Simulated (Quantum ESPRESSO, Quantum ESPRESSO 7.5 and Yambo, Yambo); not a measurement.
# CdWO4 (P2/c): G0W0 on several meshes in Yambo

How does the mesh move the gap of CdWO4 (P2/c)?

Method: LDA and many-body steps on it, plane waves, in Quantum ESPRESSO 7.5 and Yambo 5.3.0.

### 1. The starting structure

It takes space group P2/c (No. 13, monoclinic). Conventional cell: a = 5.040 Å, b = 5.870 Å, c = 5.084 Å, α = 90.00°, β = 91.48°, γ = 90.00°. Nearest to Cd lie 6 O at 2.20 to 2.43 Å. Nearest to W lie 6 O at 1.78 to 2.15 Å. Nearest to O lie 2 W at 1.92 to 2.15 Å and 1 Cd at 2.20 Å. O has 1 W at 1.78 Å and 2 Cd at 2.28 to 2.43 Å nearest. Farther neighbours and most contacts between anions are not listed.

As a file:

```cif
data_structure
_symmetry_space_group_name_H-M 'P2/c'
_symmetry_Int_Tables_number 13
_cell_length_a 5.0400
_cell_length_b 5.8701
_cell_length_c 5.0841
_cell_angle_alpha 90.000
_cell_angle_beta 91.476
_cell_angle_gamma 90.000
_cell_volume 150.36
loop_
_atom_site_label
_atom_site_type_symbol
_atom_site_symmetry_multiplicity
_atom_site_Wyckoff_symbol
_atom_site_fract_x
_atom_site_fract_y
_atom_site_fract_z
_atom_site_occupancy
Cd1 Cd 2 f 0.50000 0.69729 0.25000 1
W1 W 2 e 0.00000 0.17855 0.25000 1
O1 O 4 g 0.20180 0.09550 0.95040 1
O2 O 4 g 0.24200 0.37030 0.38390 1
```

The cell and positions come from the Crystallography Open Database and are kept as given unless a step says otherwise. Spin-orbit coupling is left out unless a step names it.

### 2. Empty states on the mesh, 2×1×1 mesh, 131 bands

This step: Quantum ESPRESSO 7.5; DFT, LDA, plane waves, norm-conserving pseudopotentials.

The sums over transitions need many empty states on a uniform mesh; this step solves for them.

Input file pw.in:

```
&control
  calculation = 'nscf'
  prefix = 'x'
  outdir = 'o'
  pseudo_dir = 'pseudo'
/
&system
  ibrav = 0
  nat = 12
  ntyp = 3
  ecutwfc = 94.0
  nbnd = 131
  force_symmorphic = .true.
/
&electrons
  conv_thr = 1e-9
  electron_maxstep = 80
  diago_full_acc = .true.
  diago_thr_init = 5e-6
/
ATOMIC_SPECIES
  Cd 112.41 Cd.upf
  W 183.84 W.upf
  O 15.999 O.upf
CELL_PARAMETERS angstrom
  5.0400000000 -0.0000000000 0.0000000000
  -0.0000000000 5.8701000000 -0.0000000000
  -0.1309573182 -0.0000000000 5.0824131071
ATOMIC_POSITIONS crystal
  Cd 0.5000000000 0.6972900000 0.2500000000
  Cd 0.5000000000 0.3027100000 0.7500000000
  W 0.0000000000 0.1785500000 0.2500000000
  W 0.0000000000 0.8214500000 0.7500000000
  O 0.2018000000 0.0955000000 0.9504000000
  O 0.7982000000 0.0955000000 0.5496000000
  O 0.7982000000 0.9045000000 0.0496000000
  O 0.2018000000 0.9045000000 0.4504000000
  O 0.2420000000 0.3703000000 0.3839000000
  O 0.7580000000 0.3703000000 0.1161000000
  O 0.7580000000 0.6297000000 0.6161000000
  O 0.2420000000 0.6297000000 0.8839000000
K_POINTS automatic
  2 1 1 0 0 0
```

Launch:

```
OMP_NUM_THREADS=1 mpirun -n 8 pw.x -nk 4 -in pw.in > pw.out
```

The program printed:

```text
Program PWSCF v.7.5 starts

     This program is part of the open-source Quantum ESPRESSO suite
     for quantum simulation of materials; please cite
         "P. Giannozzi et al., J. Phys.:Condens. Matter 21 395502 (2009);
         "P. Giannozzi et al., J. Phys.:Condens. Matter 29 465901 (2017);
         "P. Giannozzi et al., J. Chem. Phys. 152 154105 (2020);
     in publications or presentations arising from this work. More details at

     Atomic positions and unit cell read from directory:
     o/x.save/

     Message from routine setup:
[...]
[... 5 further rows ...]
[...]
40.7370  40.8714  41.4178

          k =-0.5000 0.0000-0.0129 ( 15620 PWs)   bands (ev):

[...]
19.0460  19.7338  19.9596  20.2816  20.6006  21.6358  22.0017  22.3948
     [... 5 further rows ...]
    38.3208  38.3975  38.9978  39.0894  39.4902  39.7674  40.0496  40.0528
    40.8996  41.1086  41.2821

     highest occupied, lowest unoccupied level (ev):     8.5186   12.1090

     XML data file, pseudopotentials, collected wavefunctions

=------------------------------------------------------------------------------=
   JOB DONE.
=------------------------------------------------------------------------------=
```

The job ended after 14 s (8 MPI ranks of Arm Neoverse V2, shared host; peak memory 0.9 GiB).

Numbers from this step:

* gap: 3.590 eV
* k of the valence top: -0.5, 0, 0
* k of the conduction bottom: 0, 0, 0
* least direct gap: 3.643 eV
* k points computed: 2
* lowest point of the top converged band, above the valence top: 32.76 eV

On this mesh the gap is 3.590 eV.

The density comes from a self-consistent run that is not shown.

### 3. Conversion and set-up

This step: Yambo 5.3.0; conversion and set-up on LDA, plane waves, norm-conserving pseudopotentials.

The states are converted to the many-body program's format and the q mesh is built.

Launch:

```
(cd o/x.save; p2y > p2y.log; mv SAVE ../..); yambo > setup.log
```

The program printed:

```text
 Yambo, version 5.3.0

 [02] CORE Variables Setup
 =========================

  [02.01] Unit cells
  ==================

  Cell kind             :  Unknown
  Atoms in the cell     :  Cd  W  O
  number of Cd atoms    :  2
  number of W  atoms    :  2
  number of O  atoms    :   8

  List of atomic masses
  Mass of Cd    :  112.4100
  Mass of W     :  183.8400
  Mass of O     :  15.99900

  List of atomic coordinates    : [cc]
  Cd1       :  4.700241  7.734955  2.401092  order 1
  Cd2       :  4.576505  3.357926  7.203277  order 2
[...]
0.000000  0.000000  0.000000  0.000000  0.000000  0.000000  0.000000  0.000000
   0.000000  0.000000  0.000000  0.000000  0.000000  0.000000  0.000000  0.000000

 [03] Transferred momenta grid and indexing
 ==========================================

 IBZ Q-points                                      :  2
 BZ  Q-points                                      :  2

 K/Q-points units:
 rlu = crystal or reduced units; cc = cartesian coordinates; iku = interal k-units

 Q [1]          [rlu]:  0.000000  0.000000  0.000000
 Q [2]          [rlu]: -0.50000       0.0000      0.12732E-17

  [03.01] X indexes
  =================

   [03.01.01] Sigma indexes
   ========================

 [06] Game Over & Game summary
```

### 4. 2×1×1

Now the one-shot GW correction: screening in the RPA, then the self-energy of the levels asked for.

This step: G0W0 on LDA, plane waves, norm-conserving pseudopotentials.

Input file gw13.in:

```
HF_and_locXC
gw0
dyson
ppa
em1d
rim_cut
RandQpts= 1000000
RandGvec= 1 RL
EXXRLvcs= 94 Ry
VXCRLvcs= 376 Ry
Chimod= "HARTREE"
% BndsRnXp
 1 | 131 |
%
NGsBlkXp= 5.5 Ry
% LongDrXp
 1 | 1 | 1 |
%
% GbndRnge
 1 | 131 |
%
DysSolver= "n"
ExtendOut
PPAPntXp= 27.21138 eV
% QPkrange
 2 | 2 | 57 | 60 |
 1 | 1 | 57 | 60 |
%
```

Launch:

```
OMP_NUM_THREADS=2 mpirun -n 4 yambo -F gw13.in -J gw13 -C gw13 > gw13.log
```

The program printed:

```text
 Yambo, version 5.3.0

 [02] CORE Variables Setup
 =========================

  [... cell, symmetries and grids as in the set-up ...]

  [02.05] Energies & Occupations
  ==============================

  [X] === General ===
  [X] Electronic Temperature                        :  0.000000  0.000000 [eV K]
  [X] Bosonic    Temperature                        :  0.000000  0.000000 [eV K]
  [X] Finite Temperature mode                       : no
  [X] El. density                                   :  0.77146E+24 [cm-3]
  [X] Fermi Level                                   :  8.518618 [eV]

  [X] === Gaps and Widths ===
  [X] Conduction Band Min                           :  3.590358 [eV]
  [X] Valence Band Max                              :  0.000000 [eV]
  [X] Filled Bands                                  :   58
  [X] Empty Bands                                   :   59  131
  [X] Direct Gap                                    :  3.642600 [eV]
  [X] Direct Gap localized at k                     :  1
  [X] Indirect Gap                                  :  3.590358 [eV]
  [X] Indirect Gap between kpts                     :  2  1
  [X] Last valence band width                       :  0.052242 [eV]
  [X] 1st conduction band width                     :  0.242527 [eV]

 [03] Transferred momenta grid and indexing
 ==========================================

 IBZ Q-points                                      :  2
 BZ  Q-points                                      :  2

 K/Q-points units:
 rlu = crystal or reduced units; cc = cartesian coordinates; iku = interal k-units

 Q [1]          [rlu]:  0.000000  0.000000  0.000000
 Q [2]          [rlu]: -0.50000       0.0000      0.12732E-17

 [04] Coloumb potential Random Integration (RIM)
 ===============================================

  [04.01] RIM initialization
  ==========================

  * Diagonal components only detected *

  8 x (sBL volume)        :  0.977816 [a.u.]
  sBZ random points       :  1000000
  Points outside the sBZ  :   7990763
  RL volume               :  0.244454 [a.u.]
  Integrated volume       :  0.244736 [a.u.]

  [04.02] RIM integrals
  =====================

  Gamma point sphere radius             :  0.180040 [a.u.]
  Points outside the sphere             :   802047
  [Int_sBZ(q=0) 1/q^2]*(Vol_sBZ)^(-1/3) =:  7.360908
                                 should be <:  7.795600

  Summary of Coulomb integrals for non-metallic bands |Q|[au] RIM/Bare

  Q [1] 0.100000E-4 0.944239 * Q [2] 0.329963 0.757648

 [05] Dipoles
 ============

  [05.01] Setup: observables and procedures
  =========================================

  [WARNING] [x,Vnl] slows the Dipoles computation. To neglect it rename the ns.kb_pp file

 [06] Dynamic Dielectric Matrix (PPA)
 ====================================

 [WR./gw13//ndb.pp]--------------------------------------------------------------
  Brillouin Zone Q/K grids (IBZ/BZ)                :  2  2  2  2
  RL vectors                                       :  17257 [WF]
  Coulomb cutoff potential                         : none
  Electronic Temperature                           :  0.000000 [K]
  Bosonic    Temperature                           :  0.000000 [K]
  PPA    diel. fun.  energies                      : Slater exchange(X)+Perdew & Wang(C)
  wavefunctions                                    : Slater exchange(X)+Perdew & Wang(C)
  Global Gauge                                     : length
  X matrix size                                    :  261
  X band range                                     :    1  131
  X e/h energy range                               : -1.000000 -1.000000 [eV]
  X Time ordering                                  : R
  X Hxc Kernel                                     : HARTREE
  X Drude frequency                                :  0.000000  0.000000
  X poles                                          :  100.0000 [o/o]
  RL vectors in the sum                            :  17257
  [r,Vnl] included                                 : yes
  Field direction                                  :  0.577350E-5  0.577350E-5  0.577350E-5
  BZ energy Double Grid                            : no
  BZ energy DbGd points                            : 0
  BZ Q point size factor                           : -1.000000
  X Optical Averaged directions                    : none

 [07] Local Exchange-Correlation + Non-Local Fock
 ================================================

 [VXC] Plane waves :  125031
 [EXS] Plane waves :  15645

 QP @ state[ 1 ] K range:  1  2
 QP @ state[ 1 ] b range:   57   60

 [xc] Functional : Slater exchange(X)+Perdew & Wang(C)
 [xc] LIBXC used to calculate xc functional
  PP Number of Atomic Species                      :  3
  NLCC RL compoments                               :  125031
  PP Number of Atomic Species                      :  3
  NLCC RL compoments                               :  125031

 [xc] E_xc :  -72.76933 [Ha]
      E_xc :  -145.5387 [Ry]

  Local XC kind (lXC) : Slater exchange(X)+Perdew & Wang(C)
  Non-Local XC kind (nlXC) : Hartree-Fock

  Corrections @ K [1] :  [eV]
 <57|nlXC|57> = -25.06280  0.23100E-16 <57|lXC|57> = -19.78250  0.18882E-15
 <58|nlXC|58> = -25.58918  0.21192E-16 <58|lXC|58> = -20.82330 -0.94408E-16
 <59|nlXC|59> = -11.59594 -0.23340E-17 <59|lXC|59> = -17.16740  0.000000
 <60|nlXC|60> = -12.05654 -0.36026E-17 <60|lXC|60> = -18.08214  0.47204E-16

  Corrections @ K [2] :  [eV]
 <57|nlXC|57> = -26.03834 -0.26052E-16 <57|lXC|57> = -21.12792 -0.94408E-16
 <58|nlXC|58> = -25.51232 -0.13936E-16 <58|lXC|58> = -20.49570  0.18587E-15
 <59|nlXC|59> = -12.18405 -0.27648E-17 <59|lXC|59> = -18.22910  0.94408E-16
 <60|nlXC|60> = -12.21285  0.18433E-17 <60|lXC|60> = -17.88311 -0.37763E-15

  [07.01] Hartree-Fock occupations report
  =======================================

  [Hartree-Fock] === General ===
  [Hartree-Fock] Electronic Temperature             :  0.000000  0.000000 [eV K]
  [Hartree-Fock] Bosonic    Temperature             :  0.000000  0.000000 [eV K]
  [Hartree-Fock] Finite Temperature mode            : no
  [Hartree-Fock] El. density                        :  0.77146E+24 [cm-3]
  [Hartree-Fock] Fermi Level                        :  8.518618 [eV]

  [Hartree-Fock] === Gaps and Widths ===
  [Hartree-Fock] Conduction Band Min                :  9.161820 [eV]
  [Hartree-Fock] Valence Band Max                   : -4.818113 [eV]
  [Hartree-Fock] Filled Bands                       :   58
  [Hartree-Fock] Empty Bands                        :   59  131
  [Hartree-Fock] Direct Gap                         :  13.97993 [eV]
  [Hartree-Fock] Direct Gap localized at k          :  1
  [Hartree-Fock] Indirect Gap                       :  13.97993 [eV]
  [Hartree-Fock] Indirect Gap between kpts          :  1  1
  [Hartree-Fock] Last valence band width            :  0.198512 [eV]
  [Hartree-Fock] 1st conduction band width          :  0.716118 [eV]

 [08] Dyson equation: Newton solver
 ==================================

  [08.01] G0W0 (W PPA)
  ====================

  [  GW  ] Bands range     :    1  131
  [GW/PPA] G damping       :  0.100000 [eV]

  QP @ state[ 1 ] K range:  1  2
  QP @ state[ 1 ] b range:   57   60

   Sc/G bands                                       :    1  131
   Sc/G damping                                     :  0.100000 ev
   Sc bands terminator                              : no
   Sx RL components                                 :  15645

   QP @ state[ 1 ] K range                          :  1  2
   QP @ state[ 1 ] b range                          :   57   60
   GF energies kind                                 : Slater exchange(X)+Perdew & Wang(C)
   GF WF`s kind                                     : Slater exchange(X)+Perdew & Wang(C)
   Xs energies kind                                 : Slater exchange(X)+Perdew & Wang(C)
   Xs WF`s kind                                     : Slater exchange(X)+Perdew & Wang(C)

 [11] Game Over & Game summary
```

Numbers from this step:

| Item | Value |
| --- | --- |
| G0W0 gap on the points computed | 5.720 eV |
| starting gap on the mesh | 3.590 eV |
| k of the valence top | 0, 0, 0 |
| k of the conduction bottom | 0, 0, 0 |
| least direct G0W0 gap on the computed points | 5.720 eV |
| Z at the valence top | 0.7823 |
| Z at the conduction bottom | 0.8143 |

The gap on the mesh goes from 3.59 eV to 5.72 eV, a correction of +2.13 eV.

### 5. Empty states on the mesh, 2×2×2 mesh, 131 bands

This step: Quantum ESPRESSO 7.5; DFT, LDA, plane waves, norm-conserving pseudopotentials.

Edit pw.in of step 2 so:

```diff
@@ -42,2 +42,2 @@
 K_POINTS automatic
-  2 1 1 0 0 0
+  2 2 2 0 0 0
```

Launch:

```
OMP_NUM_THREADS=1 mpirun -n 8 pw.x -nk 4 -in pw.in > pw.out
```

The program printed:

```text
[banner, memory and clock lines left out]
Program PWSCF v.7.5 starts

     Atomic positions and unit cell read from directory:
     o/x.save/

     Message from routine setup:
     using ibrav=0 with symmetry is DISCOURAGED, use correct ibrav instead

     bravais-lattice index     =            0
     lattice parameter (alat)  =       9.5242  a.u.
     unit-cell volume          =    1014.7115 (a.u.)^3
     number of atoms/cell      =           12
     number of atomic types    =            3
     number of electrons       =       116.00
[...]
k = 0.0000 0.0000-0.4958 ( 15626 PWs)   bands (ev):

[...]
[... 5 further rows ...]
[...]
41.1815  41.1816  41.4452

          k = 0.0000-0.4293 0.0000 ( 15614 PWs)   bands (ev):

[...]
19.2524  19.5519  19.9276  20.3285  20.3773  20.4149  21.7715  22.0866
     [... 5 further rows ...]
    37.5182  37.8423  38.7170  39.1248  39.7874  39.8005  40.4388  40.6626
    40.9935  41.1805  41.2462

          k = 0.0000-0.4293-0.4958 ( 15656 PWs)   bands (ev):

     [... further k-points ...]

     highest occupied, lowest unoccupied level (ev):     8.7283   11.7260

     XML data file, pseudopotentials, collected wavefunctions
```

Wall time 25 s (8 MPI ranks); peak memory 1.3 GiB.

This step gave:

| Item | Value |
| --- | --- |
| gap | 2.998 eV |
| k of the valence top | 0, -0.5, 0 |
| k of the conduction bottom | 0, -0.5, 0 |
| least direct gap | 2.998 eV |
| k points computed | 8 |
| lowest point of the top converged band, above the valence top | 32.39 eV |

On this mesh the gap is 2.998 eV.

(Part 1 of 2 ends here.)

[Paths, hosts, dates, memory and timing lines, banners, echoed tables and standing remarks are left out of the program output.]

[Logs are printed without paths, hosts, clocks, repeated set-up lines and the standing remarks that a program may print on its own settings, such as how far it seeks lower states.]

[Runs of the session that timed out or met a known fault of the program may be left out.]

[Hosts, paths, dates, database ids (printed as entryN), source tags and the programs' standing remarks are cut or masked in the printed files.]
